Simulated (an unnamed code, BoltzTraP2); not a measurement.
**Carriers in KCuH2 (invented, alpha-NaFeO2 type)**

Wanted: the gap, valleys, effective masses and constant-relaxation-time transport of KCuH2 (invented, alpha-NaFeO2 type).

Program: the unnamed code. Level of theory: DFT PBE, scalar-relativistic, plane waves, PAW. Results are calculated unless marked as measured.

### 1. Set-up

It takes space group R-3m (No. 166, trigonal). The conventional cell has a = 3.500 Å, b = 3.500 Å, c = 17.147 Å, α = 90.00°, β = 90.00°, γ = 120.00°. Nearest to K lie 6 H at 2.47 to 2.48 Å. Nearest to Cu lie 6 H at 2.47 to 2.48 Å. H has 3 K at 2.47 to 2.48 Å and 3 Cu at 2.47 to 2.48 Å nearest. Farther neighbours are not listed.

Coordinates:

```cif
data_structure
_symmetry_space_group_name_H-M 'R-3m:H'
_symmetry_Int_Tables_number 166
_cell_length_a 3.5002
_cell_length_b 3.5002
_cell_length_c 17.1473
_cell_angle_alpha 90.000
_cell_angle_beta 90.000
_cell_angle_gamma 120.000
_cell_volume 181.93
loop_
_atom_site_label
_atom_site_type_symbol
_atom_site_symmetry_multiplicity
_atom_site_Wyckoff_symbol
_atom_site_fract_x
_atom_site_fract_y
_atom_site_fract_z
_atom_site_occupancy
K1 K 3 a 0.00000 0.00000 0.00000 1
Cu1 Cu 3 b 0.66667 0.33333 0.83333 1
H1 H 6 c 0.33333 0.66667 0.91667 1
```

### 2. A first look on a coarse mesh

A coarse mesh with broad smearing shows cheaply whether there is a gap and how far the cell is from rest. The later settings follow from it.

The input, input.yaml:

```yaml
crystal:
  lattice:
    - [1.750089, 1.010415, 5.715768]
    - [-1.750089, 1.010415, 5.715768]
    - [0.0, -2.020829, 5.715768]
  atoms:
    - { symbol: K, position: [1.0, 0.0, 0.0] }
    - { symbol: Cu, position: [0.5, 0.5, 0.5] }
    - { symbol: H, position: [0.25, 0.25, 0.25] }
    - { symbol: H, position: [0.75, 0.75, 0.75] }
kpoints:
  mp_grid: { grid: [6, 6, 6] }
hamiltonian:
  xc: pbe
scf:
  occupations: { method: gaussian, width: 0.1 }
output:
  forces: true
  stress: true
  eigenvalues: true
```

Run with:

```console
$ dft run input.yaml --threads 2 --pin off --max-ram 5120MiB --backend cpu --events-out ev --progress --plain --runs-dir out
```

Numbers of over 12 decimals in the logs are rounded to 6 here.

Log:

```text
basis.fft_grid_basis auto: the FFT boxes are laid along the combinations [[1, 0, -1], [0, 1, -1], [0, 0, 1]] of the cell's own vectors, 3.500, 3.500 and 6.062 Å long. The dense box has 24×24×45 points. Along the cell's own vectors, as sized, it would have 45×45×45, 3.52 times as many. Of the 12 symmetry operations that the crystal satisfies within crystal.symmetry.tolerance (time reversal apart; of a slab, those that [...]
Engine: dft, x86_64-unknown-linux-gnu
Pseudopotentials: kind: paw
Pseudopotential: K, paw, valence charge 9, recommended cutoff 420 eV (normal), K.paw
Pseudopotential: Cu, paw, valence charge 19, recommended cutoff 420 eV (normal), Cu.paw
Pseudopotential: H, paw, valence charge 1, recommended cutoff 420 eV (normal), H.paw
Functional definition: PBE
  parameter kappa = 0.804
  parameter beta = 0.066725
  exchange = pbe_x(kappa = kappa, mu = beta*pi^2/3)
  correlation = pbe_c(beta = beta)
Crystal: 4 atoms, lattice volume = 60.644 Å³
Basis set: ecut = 420 eV, 1189 PW (Γ), FFT grids on a1−a3, a2−a3, a3, exchange–correlation on 48×48×90 points (8 copies of the dense FFT grid, shifted against one another)
Bands: 19, of which v1, the nominal top of the filled ones, is band 15 counted from 1 (14 counted from 0)
Symmetry: 12 space group operations
Space group: R-3m (ITA 166), of the structure as read, at distance tolerance 3.9e-5 Å
k-points: 32 of 216
Non-local potential: K, projectors of the file, l = 0: 3, l = 1: 2, l = 2: 2
Non-local potential: Cu, projectors of the file, l = 0: 3, l = 1: 2, l = 2: 3, l = 3: 1
Non-local potential: H, projectors of the file, l = 0: 2, l = 1: 1
PAW form: soft (Blöchl's): semilocal exchange-correlation on the pseudo side does not see the compensation charge
PAW one-centre angular grid: K, 110 points (default); XC on 64 Gauss nodes
PAW one-centre angular grid: Cu, 590 points (default); XC on 64 Gauss nodes
PAW one-centre angular grid: H, 110 points (default); XC on 64 Gauss nodes
Initial density: superposition of atomic densities (neutral atoms: chi_scale 0, normalization atom), corrected by the library's trained network
Initial wavefunctions: pseudopotential atomic-orbital guess
Functional: x = pbe(κ = 0.804, μ = 0.219515), c = pbe(β = 0.066725)
SCF iter   1: F=—  HF=-8192.512560 eV  |F-HF|=—  |Δ(HF+E_count)|=         —  Δρ=2.81e-3  dr2=4.11e-3  ethr=1.77e-3  ⟨swp⟩=5.5  Hψ=2963  notcnv=0
preconditioner: auto → none  [insulator: Δε(μ)=1.112 eV  Ē_g=9.468 eV  σ=0.100 eV  W_gap=1.00  n_scr=16 (ndim 8)  ℏωp=21.3 eV  f_vac=0.010  D(μ)=0.00/eV (n_scr^D=0)  ε∞_Penn≈6.1]
SCF iter   2: F=—  HF=-8192.511857 eV  |F-HF|=—  |Δ(HF+E_count)|=   7.03e-4  Δρ=8.80e-4  dr2=1.27e-4  ethr=1.37e-5  ⟨swp⟩=2.3  Hψ=1101  notcnv=0
SCF iter   3: F=—  HF=-8192.511803 eV  |F-HF|=—  |Δ(HF+E_count)|=   5.47e-5  Δρ=4.20e-4  dr2=5.67e-5  ethr=4.24e-7  ⟨swp⟩=2.0  Hψ=1088  notcnv=0
SCF iter   4: F=—  HF=-8192.511812 eV  |F-HF|=—  |Δ(HF+E_count)|=   8.98e-6  Δρ=1.60e-4  dr2=1.01e-5  ethr=1.89e-7  ⟨swp⟩=2.0  Hψ=1023  notcnv=0
SCF iter   5: F=—  HF=-8192.511811 eV  |F-HF|=—  |Δ(HF+E_count)|=   3.67e-7  Δρ=3.22e-5  dr2=3.31e-7  ethr=3.38e-8  ⟨swp⟩=2.0  Hψ=832  notcnv=0
SCF iter   6: F=-8192.511812 eV  HF=-8192.511812 eV  |F-HF|=7.32e-9  |Δ(HF+E_count)|=   6.64e-7  Δρ=6.63e-6  dr2=2.50e-8  ethr=3.33e-10  ⟨swp⟩=5.0  Hψ=2776  notcnv=0
SCF 1 converged in 6 iterations: F = -8192.511812 eV  dr2 = 2.50e-8
  greatest PAW one-centre occupation: 1.000 electrons in one spin orbital (limit 2), on the Cu atom at site 1 (counted from 0), in its partial waves of l = 0
SCF converged after 6 iterations
Free energy (F): -8192.511812 eV
Harris-Foulkes:  -8192.511812 eV  (|F-HF|=7.32e-9)
Internal energy: -8192.511812 eV  (E = F + TS)
E sigma→0 (E₀):  -8192.511812 eV
Fermi energy:    5.430079 eV
--- Per-component energies (eV) ---
  E_band       = -642.941915
  E_kinetic    = 579.478944
  E_local      = -6468.673998  (includes V_loc(G=0)·N_el)
  E_nonlocal   = 424.468613
  E_hartree    = 2816.634950
  E_xc         = -238.071621
  E_vxc        = -297.425311  (∫ρ·V_xc dr)
  E_paw        = -2463.014866  (= ΣΔE_a)
  E_vpaw       = -514.072131  (= ΣTr[D̂ρ^β])
  E_aug_tail   = -0.001817  (compensation charges beyond the density's cutoff)
  E_ewald      = -2843.332017
  E_smearing   = -0.000000  (= −TS)
  E_closure    = -0.000000  (closes the sum)
  Σ components = -8192.511812   (vs F -8192.511812, Δ=0.00e0)
--- Forces (eV/Å), atoms counted from 1 ---
  atom   1  K      0.00000000     0.00000000     0.00000000
  atom   2  Cu     0.00000000     0.00000000     0.00000000
  atom   3  H      0.00000000    -0.00000004    -1.27087788
  atom   4  H      0.00000000     0.00000004     1.27087788
  max |Σ_I F_I| component: 5.26e-31 eV/Å
--- Stress (GPa, compression-positive) ---
       -2.646306       0.000000       0.000000
        0.000000      -2.646306       0.000000
        0.000000       0.000000      -0.966283
  P = ⅓ Tr σ = -2.0863 GPa (-20.863 kbar)
--- Band table (eV; the first three rows and the last of 32) ---
  k-point 0: bands = [... 11 lower, 3.8487, 3.8487, 3.9142, 3.9142, 6.5877, 12.0644, 12.0644, 12.2222]
  k-point 1: bands = [... 11 lower, 3.8200, 3.9011, 3.9218, 4.1715, 6.9831, 10.2523, 11.2393, 12.5824]
  k-point 2: bands = [... 11 lower, 3.7774, 3.8754, 4.0771, 4.5741, 7.1782, 8.5741, 9.4603, 12.0374]
  k-point 31: bands = [... 11 lower, 3.8526, 3.8526, 3.9211, 3.9211, 8.8596, 9.5058, 11.9346, 11.9346]
```

Run time: 5 s. Hardware: 2 threads of Intel Xeon Platinum 8259CL at 2.50GHz (Skylake/Cascade Lake), shared host; peak memory 0.4 GiB; 5.9 s of CPU time.

This step gave:

```
free energy                         : -8192.5118 eV
pressure                            : -2.086 GPa
energy per atom                     : -2048.1280 eV
volume per atom                     : 15.16 Å³
VBM k                               : 0, 0, -0.5
CBM k                               : 0, -0.5, -0.5
gap on the ground-state mesh        : 1.074 eV
direct gap on the ground-state mesh : 1.271 eV
```

Force by atom:

| atom | x (eV/Å) | y (eV/Å) | z (eV/Å) | size |
| --- | --- | --- | --- | --- |
| K1 | 0.00 | 0.00 | 0.00 | 0.00 |
| Cu2 | 0.00 | 0.00 | 0.00 | 0.00 |
| H3 | 0.00 | 0.00 | -1.27 | 1.27 |
| H4 | 0.00 | 0.00 | 1.27 | 1.27 |

The cell starts stretched (-2.1 GPa), and the mesh shows a gap of 1.07 eV.

### 3. Rough relaxation

The start is far from rest, so a rough relaxation on the coarse mesh comes first.

input.yaml, as its differences from that of step 2:

```diff
@@ -20 +20,6 @@
   eigenvalues: true
+relax:
+  adjacent_minimum: "off"
+  f_tol: 0.05
+  max_steps: 80
+  cell: { stress_tol: 0.5 }
```

Log:

```text
[...]
Crystal: 4 atoms, lattice volume = 60.644 Å³
Basis set: ecut = 420 eV, 1189 PW (Γ), FFT grids on a1−a3, a2−a3, a3, exchange–correlation on 48×48×90 points (8 copies of the dense FFT grid, shifted against one another)
Bands: 19, of which v1, the nominal top of the filled ones, is band 15 counted from 1 (14 counted from 0)
Symmetry: 12 space group operations
[...]
k-points: 32 of 216
[...]
SCF iter   1: F=—  HF=-8192.512560 eV  |F-HF|=—  |Δ(HF+E_count)|=         —  Δρ=2.81e-3  dr2=4.11e-3  ethr=1.77e-3  ⟨swp⟩=5.5  Hψ=2963  notcnv=0
[...]
SCF iter   6: F=-8192.511812 eV  HF=-8192.511812 eV  |F-HF|=7.32e-9  |Δ(HF+E_count)|=   6.64e-7  Δρ=6.63e-6  dr2=2.50e-8  ethr=3.33e-10  ⟨swp⟩=5.0  Hψ=2776  notcnv=0
SCF 1 converged in 6 iterations: F = -8192.511812 eV  dr2 = 2.50e-8
[...]
relax step   1: F+E_penalty+E_count = -8192.51181193 eV  Δ(F+E_penalty+E_count) = +0.000e0 eV  max|allowed force component| = 1.271e0 eV/Å  Δτ_max = 0.0000 Å  P = -2.086 GPa  Ω = 60.644 Å³  (6 SCF iters, dr2 threshold 1.00e-7 eV, accepted)
Crystal: 4 atoms, lattice volume = 59.338 Å³
Basis set: ecut = 420 eV, 1141 PW (Γ), FFT grids on a1−a3, a2−a3, a3, exchange–correlation on 48×48×90 points (8 copies of the dense FFT grid, shifted against one another)
[...]
iter 1 solved again at ethr=3.20e-4 eV; its pass at ethr=3.10e-3 eV (dr2=9.61e-2 eV) is discarded
[...]
SCF iter   7: F=-8192.957545 eV  HF=-8192.957545 eV  |F-HF|=7.68e-9  |Δ(HF+E_count)|=   4.06e-7  Δρ=6.20e-6  dr2=1.64e-8  ethr=1.33e-9  ⟨swp⟩=3.2  Hψ=2317  notcnv=0
SCF 2 converged in 7 iterations: F = -8192.957545 eV  dr2 = 1.64e-8
relax step   2: F+E_penalty+E_count = -8192.95754523 eV  Δ(F+E_penalty+E_count) = -4.457e-1 eV  max|allowed force component| = 8.723e-1 eV/Å  Δτ_max = 0.1950 Å  P = -3.292 GPa  Ω = 59.338 Å³  energy of the carried Pulay correction = +7.266e-4 eV  (7 SCF iters, dr2 threshold 4.00e-7 eV, accepted)
Crystal: 4 atoms, lattice volume = 55.230 Å³
Basis set: ecut = 420 eV, 1093 PW (Γ), FFT grids on a1−a3, a2−a3, a3, exchange–correlation on 48×48×90 points (8 copies of the dense FFT grid, shifted against one another)
[...]
SCF iter   7: F=-8193.323513 eV  HF=-8193.323513 eV  |F-HF|=5.13e-10  |Δ(HF+E_count)|=   1.70e-8  Δρ=2.45e-6  dr2=2.50e-9  ethr=7.81e-10  ⟨swp⟩=2.5  Hψ=2001  notcnv=0
the search or the solves at the SCF's close seem to have found levels that the self-consistency loop had missed (the run counts 1). By its estimate they hold under 1e-12 electrons; where the run keeps them, the occupations were computed again with them
SCF 3 converged in 7 iterations: F = -8193.323513 eV  dr2 = 2.50e-9
relax step   3: F+E_penalty+E_count = -8193.32351270 eV  Δ(F+E_penalty+E_count) = -3.660e-1 eV  max|allowed force component| = 4.467e-1 eV/Å  Δτ_max = 0.1986 Å  P = -2.899 GPa  Ω = 55.230 Å³  energy of the carried Pulay correction = +3.119e-3 eV  (7 SCF iters, dr2 threshold 4.00e-7 eV, accepted)
[...]
relax step   4: F+E_penalty+E_count = -8193.47397606 eV  Δ(F+E_penalty+E_count) = -1.505e-1 eV  max|allowed force component| = 8.370e-2 eV/Å  Δτ_max = 0.1815 Å  P = +0.044 GPa  Ω = 49.666 Å³  energy of the carried Pulay correction = +6.645e-3 eV  (7 SCF iters, dr2 threshold 4.00e-7 eV, accepted)
[...]
relax step   5: F+E_penalty+E_count = -8193.47597435 eV  Δ(F+E_penalty+E_count) = -1.998e-3 eV  max|allowed force component| = 1.279e-2 eV/Å  Δτ_max = 0.0235 Å  P = -0.223 GPa  Ω = 49.922 Å³  energy of the carried Pulay correction = +6.475e-3 eV  (6 SCF iters, dr2 threshold 4.00e-7 eV, accepted)
Basis set: ecut = 420 eV, 1003 PW (Γ), FFT grids on a1−a3, a2−a3, a3, exchange–correlation on 48×48×80 points (8 copies of the dense FFT grid, shifted against one another)
[...]
SCF iter   6: F=-8193.471064 eV  HF=-8193.471064 eV  |F-HF|=3.64e-12  |Δ(HF+E_count)|=  1.09e-11  Δρ=2.25e-7  dr2=2.05e-11  ethr=2.66e-12  ⟨swp⟩=2.0  Hψ=1938  notcnv=0
SCF 6 converged in 6 iterations: F = -8193.471064 eV  dr2 = 2.05e-11
relax step   6: F+E_penalty+E_count = -8193.47106368 eV  Δ(F+E_penalty+E_count) = +4.911e-3 eV  max|allowed force component| = 1.361e-2 eV/Å  Δτ_max = 0.0000 Å  P = -0.262 GPa  Ω = 49.922 Å³  stress off target by 3.71e-1 GPa  SCF on the basis re-selected at this cell (its energy is not comparable with the rows above)  (6 SCF iters)
basis re-selected at this cell: Δ(F+E_penalty+E_count) = +4.911e-3 eV, ΔP = -0.039 GPa vs the last step (what re-selecting the basis moved, of the pressure what is left beyond the Pulay correction that the steps carried, after the strain that the cell walked since its last selection, with what the two solves' SCF thresholds leave and, on support functions, any second-order correction that the steps lacked; it is no measure of the basis error at this ecutwfc). The dense FFT grid was sized anew with the basis: this SCF ran on 24×24×40 points, the steps before it on 24×24×45, so part of this shift can come from that change (see relax.cell in the input reference). [rest of the remark cut]
SCF converged after 6 iterations
Free energy (F): -8193.471064 eV
[...]
Internal energy: -8193.471064 eV  (E = F + TS)
E sigma→0 (E₀):  -8193.471064 eV
Fermi energy:    8.379250 eV
[...]
--- Forces (eV/Å), atoms counted from 1 ---
  atom   1  K     -0.00000000     0.00000000    -0.00000000
  atom   2  Cu     0.00000000    -0.00000000     0.00000000
  atom   3  H      0.00000000     0.00000000     0.01361388
  atom   4  H      0.00000000    -0.00000000    -0.01361388
  max |Σ_I F_I| component: 7.36e-30 eV/Å
--- Stress (GPa, compression-positive) ---
       -0.370735      -0.000000      -0.000000
       -0.000000      -0.370735       0.000000
       -0.000000       0.000000      -0.044981
  P = ⅓ Tr σ = -0.2622 GPa (-2.622 kbar)
--- Band table (eV; the first three rows and the last of 32) ---
  k-point 0: bands = [... 11 lower, 5.9763, 5.9763, 6.1664, 6.1664, 9.1531, 13.8051, 13.8051, 15.2942]
  k-point 1: bands = [... 11 lower, 5.9791, 6.0821, 6.1595, 6.6551, 9.9267, 12.5911, 14.5346, 14.6817]
  k-point 2: bands = [... 11 lower, 5.8980, 6.0843, 6.3753, 7.4300, 10.1337, 11.4093, 12.0619, 14.1112]
  k-point 31: bands = [... 11 lower, 5.9795, 5.9795, 6.1740, 6.1740, 10.1545, 13.7393, 13.7393, 15.1155]
--- Relaxed structure (5 steps of the walk, 5 accepted, 1 SCFs on fresh bases) ---
  F+E_penalty+E_count = -8193.47106368 eV   max|allowed force component| = 1.361e-2 eV/Å   (the final SCF, on the basis selected at the relaxed cell)
  cell:  # Å, volume = 49.9220 Å³
    - [1.596643, 0.921822, 5.653089]
    - [-1.596643, 0.921822, 5.653089]
    - [0, -1.843644, 5.653089]
  atoms:
    - { symbol: K, position: [1.0, 0.0, 0.0] }
    - { symbol: Cu, position: [0.500000, 0.500000, 0.500000] }
    - { symbol: H, position: [0.217832, 0.217832, 0.217832] }
    - { symbol: H, position: [0.782168, 0.782168, 0.782168] }
```

Elapsed: 7.3 s, on 2 threads; peak memory 0.42 GiB.

The steps of the relaxation:

| step | energy less that of the first step (eV) | largest force component (eV/Å) | pressure (GPa) | volume (Å³) |
| --- | --- | --- | --- | --- |
| 1 | 0.0000 | 1.2709 | -2.09 | 60.64 |
| 2 | -0.4457 | 0.8723 | -3.29 | 59.34 |
| 3 | -0.8117 | 0.4467 | -2.90 | 55.23 |
| 4 | -0.9622 | 0.0837 | 0.04 | 49.67 |
| 5 | -0.9642 | 0.0128 | -0.22 | 49.92 |
| 6* | -0.9593 | 0.0136 | -0.26 | 49.92 |

Relaxation steps marked * repeat the geometry before them on a plane-wave basis chosen anew for their cell, so energy and pressure can jump there.

Forces are held to the 12 operations that the run works with; a distortion that breaks them can't arise in this run.

| conventional cell, symmetrised | before | after | change |
| --- | --- | --- | --- |
| a (Å) | 3.500 | 3.193 | -8.8 % |
| b (Å) | 3.500 | 3.193 | -8.8 % |
| c (Å) | 17.147 | 16.959 | -1.1 % |
| volume (Å³/atom) | 15.16 | 12.48 | -17.7 % |

The atoms that moved most (Å, as changes of fractional coordinates times the final cell):

| atom | dx | dy | dz | length |
| --- | --- | --- | --- | --- |
| H3 | 0.000 | 0.000 | -0.546 | 0.546 |
| H4 | 0.000 | 0.000 | 0.546 | 0.546 |

The relaxed structure:

```cif
data_structure
_symmetry_space_group_name_H-M 'P 1'
_symmetry_Int_Tables_number 1
_cell_length_a 5.9461
_cell_length_b 5.9461
_cell_length_c 5.9461
_cell_angle_alpha 31.152
_cell_angle_beta 31.152
_cell_angle_gamma 31.152
_cell_volume 49.92
loop_
_atom_site_label
_atom_site_type_symbol
_atom_site_fract_x
_atom_site_fract_y
_atom_site_fract_z
_atom_site_occupancy
K1 K 0.00000 0.00000 0.00000 1
Cu2 Cu 0.50000 0.50000 0.50000 1
H3 H 0.21783 0.21783 0.21783 1
H4 H 0.78217 0.78217 0.78217 1
```

This step gave:

* free energy: -8193.4711 eV
* pressure: -0.2622 GPa
* energy per atom: -2048.3678 eV
* volume per atom: 12.48 Å³
* VBM k: 0.1667, 0.3333, -0.3333
* CBM k: 0, 0.3333, -0.3333
* gap on the ground-state mesh: 0.8058 eV
* direct gap on the ground-state mesh: 1.314 eV

The relaxation ends with a largest force component of 0.014 eV/Å and a pressure of -0.26 GPa.

[end of part 1 of 4]

[Launcher and loader lines and one remark on files are left out of these logs.]

[Logs are printed without paths, hosts, clocks, repeated set-up lines and the standing remarks that a program may print on its own settings, such as how far it seeks lower states.]

[Hosts, paths, dates, database ids (printed as entryN), source tags and the programs' standing remarks are cut or masked in the printed files.]
